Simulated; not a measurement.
# NaCl (001) on SrMoO3(001): work function and capacitance, part 2 of 6

Wanted: Δφ, ε and EOT of NaCl (001) on SrMoO3(001).

Plane-wave DFT, PBE-D3(BJ), built-in PAW.

So far, work function, upper face (eV): step 2 (the bare metal) 2.96.

## 3. Film on the metal, relaxed, 17 atoms, units 1

System of this step: 1 unit of NaCl (001) on SrMoO3(001). The cell holds 17 atoms: 3 Sr, 9 O, 3 Mo, 1 Na and 1 Cl. Its edges and angles: a = 3.988 Å, b = 3.988 Å, c = 31.249 Å, α = 90.0°, β = 90.0°, γ = 90.0°. Regions: metal, 15 atoms (3 Sr, 9 O and 3 Mo); film, 2 atoms (1 Na and 1 Cl). Vacuum lies along c.

The structure is relaxed first, because levels and dipoles at a surface follow the positions of the outer atoms.

The input, input.yaml:

```yaml
crystal:
  lattice:
    - [3.98808225, 0.0, 0.0]
    - [0.0, 3.98808225, 0.0]
    - [0.0, 0.0, 31.2489831199]
  atoms:
    - { symbol: Sr, position: [0.0, 0.0, 0.2880093719] }
    - { symbol: O, position: [0.5, 0.5, 0.2880093719] }
    - { symbol: Mo, position: [0.5, 0.5, 0.3513009234] }
    - { symbol: O, position: [0.0, 0.5, 0.3513009234] }
    - { symbol: O, position: [0.5, 0.0, 0.3513009234] }
    - { symbol: Sr, position: [0.0, 0.0, 0.4145924748] }
    - { symbol: O, position: [0.5, 0.5, 0.4145924748] }
    - { symbol: Mo, position: [0.5, 0.5, 0.4778840263] }
    - { symbol: O, position: [0.0, 0.5, 0.4778840263] }
    - { symbol: O, position: [0.5, 0.0, 0.4778840263] }
    - { symbol: Sr, position: [0.0, 0.0, 0.5411755778] }
    - { symbol: O, position: [0.5, 0.5, 0.5411755778] }
    - { symbol: Mo, position: [0.5, 0.5, 0.6044671293] }
    - { symbol: O, position: [0.0, 0.5, 0.6044671293] }
    - { symbol: O, position: [0.5, 0.0, 0.6044671293] }
    - { symbol: Na, position: [0.5, 0.5, 0.7119906281] }
    - { symbol: Cl, position: [0.0, 0.0, 0.7119906281] }
kpoints:
  mp_grid: { grid: [8, 8, 1] }
hamiltonian:
  xc: pbe
  dispersion: d3bj
scf:
  occupations: { method: fermi_dirac, width: 0.1 }
  convergence: { dr2_threshold: 1.0e-09 }
efield:
  axis: 3
  dipole_correction: true
  ramp_position: 0.97
  ramp_width: 0.06
relax:
  f_tol: 0.005
  max_steps: 90
  constraints: [{ sites: [0, 1, 2, 3, 4, 5, 6] }]
output:
  write_potential: true
  write_density: true
  volumetric_format: npy
```

The run is started by

```bash
> dft run input.yaml --threads 8 --pin off --max-ram 12288MiB --backend cpu --events-out ev --progress --plain --runs-dir out
```

Numbers of over 12 decimals in the logs are rounded to 6 here.

What it wrote:

```text
[...]
Crystal: 17 atoms, lattice volume = 497.009 Å³
Basis set: ecut = 420 eV, 9729 PW (Γ), exchange–correlation on 54×54×432 points (8 copies of the dense FFT grid, shifted against one another)
Bands: 88, of which v1, the nominal top of the filled ones, is band 71 counted from 1 (70 counted from 0)
Symmetry: 8 space group operations
[...]
k-points: 15 of 64
[...]
SCF iter   1: F=—  HF=-33191.514962 eV  |F-HF|=—  |Δ(HF+E_count)|=         —  Δρ=4.38e-3  dr2=1.06e0  ethr=1.77e-3  p=-0.163 e·Å  D=-5.93e-2 V/Å  ΔV_dip=1.85 eV  dr2_dipole=5.58e-1  V_vac-E_F(+/−)=3.77/1.91 eV  ⟨swp⟩=12.1  Hψ=7579  notcnv=0  defer=12
[...]
SCF iter  13: F=-33191.485640 eV  HF=-33191.485640 eV  |F-HF|=4.00e-10  |Δ(HF+E_count)|=  8.29e-10  Δρ=1.58e-7  dr2=6.17e-10  ethr=1.00e-12  p=-0.106 e·Å  D=-3.84e-2 V/Å  ΔV_dip=1.20 eV  dr2_dipole=3.07e-10  V_vac-E_F(+/−)=3.31/2.11 eV  ⟨swp⟩=8.7  Hψ=8376  notcnv=0
[...]
SCF 1 converged in 13 iterations: F = -33191.485640 eV  dr2 = 6.17e-10
[...]
relax step   1: F+E_penalty+E_count = -33191.48564026 eV  Δ(F+E_penalty+E_count) = +0.000e0 eV  max|allowed force component| = 1.958e0 eV/Å  Δτ_max = 0.0000 Å  (13 SCF iters, accepted)
[...]
SCF iter  13: F=-33191.595934 eV  HF=-33191.595934 eV  |F-HF|=1.31e-10  |Δ(HF+E_count)|=   1.13e-9  Δρ=1.81e-7  dr2=2.78e-10  ethr=1.00e-12  p=-0.089 e·Å  D=-3.26e-2 V/Å  ΔV_dip=1.02 eV  dr2_dipole=2.14e-13  V_vac-E_F(+/−)=3.11/2.09 eV  ⟨swp⟩=8.7  Hψ=7827  notcnv=0
[...]
SCF 2 converged in 13 iterations: F = -33191.595934 eV  dr2 = 2.78e-10
relax step   2: F+E_penalty+E_count = -33191.59593376 eV  Δ(F+E_penalty+E_count) = -1.103e-1 eV  max|allowed force component| = 4.132e-1 eV/Å  Δτ_max = 0.1950 Å  (13 SCF iters, accepted)
[...]
SCF iter  11: F=-33191.637016 eV  HF=-33191.637016 eV  |F-HF|=6.48e-10  |Δ(HF+E_count)|=  5.82e-11  Δρ=2.39e-7  dr2=7.47e-10  ethr=1.00e-12  p=-0.075 e·Å  D=-2.73e-2 V/Å  ΔV_dip=0.85 eV  dr2_dipole=4.10e-10  V_vac-E_F(+/−)=2.95/2.09 eV  ⟨swp⟩=9.1  Hψ=8496  notcnv=0
[...]
SCF 3 converged in 11 iterations: F = -33191.637016 eV  dr2 = 7.47e-10
relax step   3: F+E_penalty+E_count = -33191.63701614 eV  Δ(F+E_penalty+E_count) = -4.108e-2 eV  max|allowed force component| = 9.421e-2 eV/Å  Δτ_max = 0.1952 Å  (11 SCF iters, accepted)
[...]
relax step   4: F+E_penalty+E_count = -33191.64199905 eV  Δ(F+E_penalty+E_count) = -4.983e-3 eV  max|allowed force component| = 3.616e-2 eV/Å  Δτ_max = 0.1570 Å  (11 SCF iters, accepted)
[...]
relax step   5: F+E_penalty+E_count = -33191.64263120 eV  Δ(F+E_penalty+E_count) = -6.321e-4 eV  max|allowed force component| = 6.245e-3 eV/Å  Δτ_max = 0.0677 Å  (10 SCF iters, accepted)
SCF iter   1: F=—  HF=-33191.640541 eV  |F-HF|=—  |Δ(HF+E_count)|=         —  Δρ=1.78e-4  dr2=4.56e-4  ethr=3.84e-6  p=-0.080 e·Å  D=-2.90e-2 V/Å  ΔV_dip=0.91 eV  dr2_dipole=1.48e-5  V_vac-E_F(+/−)=3.00/2.09 eV  ⟨swp⟩=3.0  Hψ=2804  notcnv=0  defer=22
[...]
SCF iter   8: F=-33191.642670 eV  HF=-33191.642670 eV  |F-HF|=1.16e-10  |Δ(HF+E_count)|=  1.24e-10  Δρ=1.75e-7  dr2=3.76e-10  ethr=1.00e-12  p=-0.079 e·Å  D=-2.87e-2 V/Å  ΔV_dip=0.90 eV  dr2_dipole=1.34e-10  V_vac-E_F(+/−)=2.99/2.10 eV  ⟨swp⟩=8.2  Hψ=7788  notcnv=0
[...]
SCF 6 converged in 8 iterations: F = -33191.642670 eV  dr2 = 3.76e-10
relax step   6: F+E_penalty+E_count = -33191.64267019 eV  Δ(F+E_penalty+E_count) = -3.899e-5 eV  max|allowed force component| = 1.973e-3 eV/Å  Δτ_max = 0.0197 Å  (8 SCF iters, accepted)
NSCF: frozen V_eff on 15 k-points
[...]
SCF converged after 8 iterations
Free energy (F): -33191.642670 eV
[...]
Internal energy: -33191.471135 eV  (E = F + TS)
E sigma→0 (E₀):  -33191.556903 eV
Entropy (-TS):   -0.171535 eV (-10.090 meV/atom)
Fermi energy:    4.322324 eV
Dipole field:    D = -0.028644 V/Å  (p = -0.078676 e·Å, saw-weighted, corrected)
Work function:   Φ+ = 2.9911 eV   Φ− = 2.0958 eV
[...]
--- Forces (eV/Å), atoms counted from 1 ---
  atom   1  Sr    -0.00000000     0.00000000     0.88419671
  atom   2  O     -0.00000000     0.00000000    -0.97420027
  atom   3  Mo     0.00000000     0.00000000    -0.22776739
  atom   4  O      0.00000000     0.00000000    -0.02515948
  atom   5  O     -0.00000000     0.00000000    -0.02515948
  atom   6  Sr    -0.00000000     0.00000000     0.14661187
  atom   7  O      0.00000000     0.00000000     0.22191080
  atom   8  Mo    -0.00000000     0.00000000    -0.00197301
  atom   9  O      0.00000000     0.00000000     0.00112411
  atom  10  O      0.00000000     0.00000000     0.00112411
  atom  11  Sr     0.00000000     0.00000000    -0.00157637
  atom  12  O     -0.00000000     0.00000000     0.00103636
  atom  13  Mo     0.00000000     0.00000000    -0.00122979
  atom  14  O     -0.00000000     0.00000000     0.00041440
  atom  15  O      0.00000000     0.00000000     0.00041440
  atom  16  Na    -0.00000000     0.00000000    -0.00050728
  atom  17  Cl     0.00000000     0.00000000     0.00072448
  max |Σ_I F_I| component: 1.58e-5 eV/Å
--- Band table (eV; the first three rows and the last of 15) ---
  k-point 0: bands = [... 67 lower, 0.7849, 2.4340, 2.5454, 2.8113, 2.8113, 2.8570, 3.8621, 3.8621, ... 13 higher]
  k-point 1: bands = [... 67 lower, 0.7761, 2.8046, 2.9154, 2.9957, 3.1419, 3.3262, 3.8757, 3.9534, ... 13 higher]
  k-point 2: bands = [... 67 lower, 0.7949, 2.8584, 3.8246, 3.8286, 3.9224, 3.9696, 4.2285, 4.3710, ... 13 higher]
  k-point 14: bands = [... 67 lower, 1.5542, 5.1543, 5.1543, 5.5011, 5.5289, 5.5289, 5.8242, 5.9240, ... 13 higher]
--- Relaxed structure (6 steps of the walk, 6 accepted, 0 SCFs on fresh bases) ---
  F+E_penalty+E_count = -33191.64267019 eV   max|allowed force component| = 1.973e-3 eV/Å
  atoms:
    - { symbol: Sr, position: [0.0, 0.0, 0.288009] }
    - { symbol: O, position: [0.5, 0.5, 0.288009] }
    - { symbol: Mo, position: [0.5, 0.5, 0.351301] }
    - { symbol: O, position: [0.0, 0.5, 0.351301] }
    - { symbol: O, position: [0.5, 0.0, 0.351301] }
    - { symbol: Sr, position: [0.0, 0.0, 0.414592] }
    - { symbol: O, position: [0.5, 0.5, 0.414592] }
    - { symbol: Mo, position: [0.5, 0.5, 0.476919] }
    - { symbol: O, position: [0, 0.5, 0.477066] }
    - { symbol: O, position: [0.5, 0.0, 0.477066] }
    - { symbol: Sr, position: [0, 0.0, 0.545174] }
    - { symbol: O, position: [0.5, 0.5, 0.540212] }
    - { symbol: Mo, position: [0.5, 0.5, 0.601789] }
    - { symbol: O, position: [0, 0.5, 0.603612] }
    - { symbol: O, position: [0.5, 0.0, 0.603612] }
    - { symbol: Na, position: [0.5, 0.5, 0.728734] }
    - { symbol: Cl, position: [0, 0.0, 0.727534] }
```

Wall time 56 s (8 threads of Arm Neoverse V2, shared host); peak memory 2.1 GiB; 7.2 min of CPU time.

The steps of the relaxation:

```csv
step,energy less that of the first step (eV),largest force component (eV/Å)
1,0.0000,1.9577
2,-0.1103,0.4132
3,-0.1514,0.0942
4,-0.1564,0.0362
5,-0.1570,0.0062
6,-0.1570,0.0020
```

Forces are held to the 8 operations that the run works with; a distortion that breaks them can't arise in this run.

The atoms that moved most (Å):

```csv
atom,dx,dy,dz,length
Na16,0.000,0.000,0.523,0.523
Cl17,0.000,0.000,0.486,0.486
Sr11,0.000,0.000,0.125,0.125
Mo13,0.000,0.000,-0.084,0.084
Mo8,0.000,0.000,-0.030,0.030
O12,0.000,0.000,-0.030,0.030
O15,0.000,0.000,-0.027,0.027
O14,0.000,0.000,-0.027,0.027
```

Numbers from this step:

```yaml
energy_at_zero_smearing: -33191.5569 eV
work_function_upper_face: 2.991 eV
work_function_lower_face: 2.096 eV
dipole_along_the_normal: -0.07868 e·Å
step_between_the_vacuum_levels: 0.8954 eV
```

Running mean over 3.956 and then 2.82 Å of the planar mean; the ramp of the sawtooth is left out. The electron's electrostatic potential energy less the Fermi level by z:

```csv
z (Å),electron's electrostatic potential energy less the Fermi level (eV)
4,2.01
5,1.80
6,0.766
7,-1.34
8,-4.20
9,-7.02
10,-8.97
11,-9.84
12,-9.94
13,-9.92
14,-9.74
15,-9.65
16,-9.68
17,-9.63
18,-8.48
19,-6.19
20,-3.64
21,-1.96
22,-1.23
23,-0.899
24,-0.0177
25,1.35
26,2.58
27,2.97
28,2.98
```

The relaxation took 6 steps and lowered the energy by 0.16 eV; the largest force on the free atoms ends at 0.0020 eV/Å.

The work function is now 2.99 eV, +0.03 eV from the bare metal.

## 4. Single point, 17 atoms, units 1, field 0.1 V/Å

A sawtooth potential applies the field, turning back in the middle of the vacuum. With the dipole correction the typed value is the field outside the slab. The induced dipole is small, so the SCF threshold is tight.

The input, input.yaml:

```yaml
crystal:
  lattice:
    - [3.98808225, 0.0, 0.0]
    - [0.0, 3.98808225, 0.0]
    - [0.0, 0.0, 31.2489831199]
  atoms:
    - { symbol: Sr, position: [0.0, 0.0, 0.2880093719] }
    - { symbol: O, position: [0.5, 0.5, 0.2880093719] }
    - { symbol: Mo, position: [0.5, 0.5, 0.3513009234] }
    - { symbol: O, position: [0.0, 0.5, 0.3513009234] }
    - { symbol: O, position: [0.5, 0.0, 0.3513009234] }
    - { symbol: Sr, position: [0.0, 0.0, 0.4145924748] }
    - { symbol: O, position: [0.5, 0.5, 0.4145924748] }
    - { symbol: Mo, position: [0.5, 0.5, 0.4769194725] }
    - { symbol: O, position: [0.0, 0.5, 0.477065635] }
    - { symbol: O, position: [0.5, 0.0, 0.477065635] }
    - { symbol: Sr, position: [0.0, 0.0, 0.5451743363] }
    - { symbol: O, position: [0.5, 0.5, 0.5402118415] }
    - { symbol: Mo, position: [0.5, 0.5, 0.6017894576] }
    - { symbol: O, position: [0.0, 0.5, 0.6036122567] }
    - { symbol: O, position: [0.5, 0.0, 0.6036122567] }
    - { symbol: Na, position: [0.5, 0.5, 0.7287338525] }
    - { symbol: Cl, position: [0.0, 0.0, 0.727534371] }
kpoints:
  mp_grid: { grid: [8, 8, 1] }
hamiltonian:
  xc: pbe
  dispersion: d3bj
scf:
  occupations: { method: fermi_dirac, width: 0.1 }
  convergence: { dr2_threshold: 1.0e-10 }
efield:
  axis: 3
  dipole_correction: true
  ramp_position: 0.97
  ramp_width: 0.06
  amplitude: 0.1
output:
  write_potential: true
  write_density: true
  volumetric_format: npy
```

What it wrote:

```text
[...]
Crystal: 17 atoms, lattice volume = 497.009 Å³
Basis set: ecut = 420 eV, 9729 PW (Γ)
Bands: 88, of which v1, the nominal top of the filled ones, is band 71 counted from 1 (70 counted from 0)
Symmetry: 8 space group operations
[...]
k-points: 15 of 64
[...]
SCF iter   1: F=—  HF=-33214.174658 eV  |F-HF|=—  |Δ(HF+E_count)|=         —  Δρ=1.19e-1  dr2=9.82e1  ethr=3.10e-3  p=0.149 e·Å  D=5.43e-2 V/Å  ΔV_dip=-1.70 eV  dr2_dipole=3.71e0  V_vac-E_F(+/−)=5.68/4.51 eV  ⟨swp⟩=12.3  Hψ=7504  notcnv=0
[...]
SCF iter  38: F=-33191.641256 eV  HF=-33191.641256 eV  |F-HF|=1.16e-10  |Δ(HF+E_count)|=  1.24e-10  Δρ=7.99e-8  dr2=5.42e-11  ethr=1.00e-12  p=0.074 e·Å  D=2.70e-2 V/Å  ΔV_dip=-0.85 eV  dr2_dipole=1.21e-13  V_vac-E_F(+/−)=3.76/1.73 eV  ⟨swp⟩=19.6  Hψ=6867  notcnv=0
[...]
SCF 1 converged in 38 iterations: F = -33191.641256 eV  dr2 = 5.42e-11
[...]
SCF converged after 38 iterations
Free energy (F): -33191.641256 eV
[...]
Internal energy: -33191.469173 eV  (E = F + TS)
E sigma→0 (E₀):  -33191.555215 eV
Entropy (-TS):   -0.172083 eV (-10.123 meV/atom)
Fermi energy:    4.201041 eV
Dipole field:    D = 0.027049 V/Å  (p = 0.074293 e·Å, saw-weighted, corrected)
Work function:   not extracted (applied field tilts the vacuum); planar V_es + V_field profile in the machine report
[...]
--- Band table (eV; the first three rows and the last of 15) ---
  k-point 0: bands = [... 67 lower, 0.8239, 2.3139, 2.4255, 2.6930, 2.6930, 2.7369, 3.7442, 3.7442, ... 13 higher]
  k-point 1: bands = [... 67 lower, 0.8316, 2.6858, 2.7957, 2.8759, 3.0239, 3.2068, 3.7577, 3.8352, ... 13 higher]
  k-point 2: bands = [... 67 lower, 0.8504, 2.7398, 3.7045, 3.7098, 3.8048, 3.8508, 4.1096, 4.2531, ... 13 higher]
  k-point 14: bands = [... 67 lower, 1.4416, 5.0352, 5.0352, 5.4104, 5.4104, 5.4143, 5.7047, 5.8059, ... 13 higher]
```

Elapsed: 35 s, on 8 threads; peak memory 2.1 GiB; 4.6 min of CPU time.

In the SCF lines HF is the Harris–Foulkes energy and dr2 the Hartree energy of the density residual, in eV; the loop may stop once dr2 is under the threshold and the program's other checks hold. Hψ counts applications of the Hamiltonian.

Numbers from this step:

- energy at zero smearing: -33191.5552 eV
- dipole along the normal: 0.07429 e·Å

The dipole is 0.0743 e·Å.

## 5. Single point, 17 atoms, units 1, field -0.1 V/Å

Changes to input.yaml since step 4:

```diff
@@ -36,3 +36,3 @@
   ramp_width: 0.06
-  amplitude: 0.1
+  amplitude: -0.1
 output:
```

What it wrote:

```text
[...]
Crystal: 17 atoms, lattice volume = 497.009 Å³
Basis set: ecut = 420 eV, 9729 PW (Γ)
Bands: 88, of which v1, the nominal top of the filled ones, is band 71 counted from 1 (70 counted from 0)
Symmetry: 8 space group operations
[...]
k-points: 15 of 64
[...]
SCF iter   1: F=—  HF=-33214.206350 eV  |F-HF|=—  |Δ(HF+E_count)|=         —  Δρ=1.19e-1  dr2=9.86e1  ethr=3.10e-3  p=-0.149 e·Å  D=-5.43e-2 V/Å  ΔV_dip=1.70 eV  dr2_dipole=4.15e0  V_vac-E_F(+/−)=4.52/5.71 eV  ⟨swp⟩=12.1  Hψ=7463  notcnv=0
[...]
SCF iter  22: F=-33191.656910 eV  HF=-33191.656910 eV  |F-HF|=1.82e-10  |Δ(HF+E_count)|=  7.57e-10  Δρ=6.67e-8  dr2=5.20e-11  ethr=1.00e-12  p=-0.230 e·Å  D=-8.37e-2 V/Å  ΔV_dip=2.62 eV  dr2_dipole=4.58e-12  V_vac-E_F(+/−)=2.16/2.43 eV  ⟨swp⟩=19.1  Hψ=7335  notcnv=0
SCF 1 converged in 22 iterations: F = -33191.656910 eV  dr2 = 5.20e-11
[...]
SCF converged after 22 iterations
Free energy (F): -33191.656910 eV
[...]
Internal energy: -33191.486047 eV  (E = F + TS)
E sigma→0 (E₀):  -33191.571478 eV
Entropy (-TS):   -0.170862 eV (-10.051 meV/atom)
Fermi energy:    4.439088 eV
Dipole field:    D = -0.083731 V/Å  (p = -0.229980 e·Å, saw-weighted, corrected)
Work function:   not extracted (applied field tilts the vacuum); planar V_es + V_field profile in the machine report
[...]
--- Band table (eV; the first three rows and the last of 15) ---
  k-point 0: bands = [... 67 lower, 0.8929, 2.5496, 2.6607, 2.9250, 2.9250, 2.9727, 3.9752, 3.9752, ... 13 higher]
  k-point 1: bands = [... 67 lower, 0.7590, 2.9188, 3.0306, 3.1108, 3.2552, 3.4411, 3.9889, 4.0669, ... 13 higher]
  k-point 2: bands = [... 67 lower, 0.8759, 2.9724, 3.9401, 3.9428, 4.0353, 4.0838, 4.3430, 4.4843, ... 13 higher]
  k-point 14: bands = [... 67 lower, 1.6620, 5.2687, 5.2687, 5.5828, 5.6428, 5.6428, 5.9393, 6.0374, ... 13 higher]
```

Elapsed: 26 s, on 8 threads; peak memory 2.1 GiB; 3.4 min of CPU time.

This step gave:

- energy at zero smearing: -33191.5715 eV
- dipole along the normal: -0.2300 e·Å

The dipole is -0.230 e·Å.

(Part 2 of 6 ends here.)

[Logs are printed without paths, hosts, clocks, repeated set-up lines and the standing remarks that a program may print on its own settings, such as how far it seeks lower states.]

[Hosts, paths, dates, database ids (printed as entryN), source tags and the programs' standing remarks are cut or masked in the printed files.]

[Maps of the electrostatic potential energy from the program leave out the sawtooth potential of an applied field or a dipole correction, so their vacuum need not be flat; planar profiles and work functions include it.]
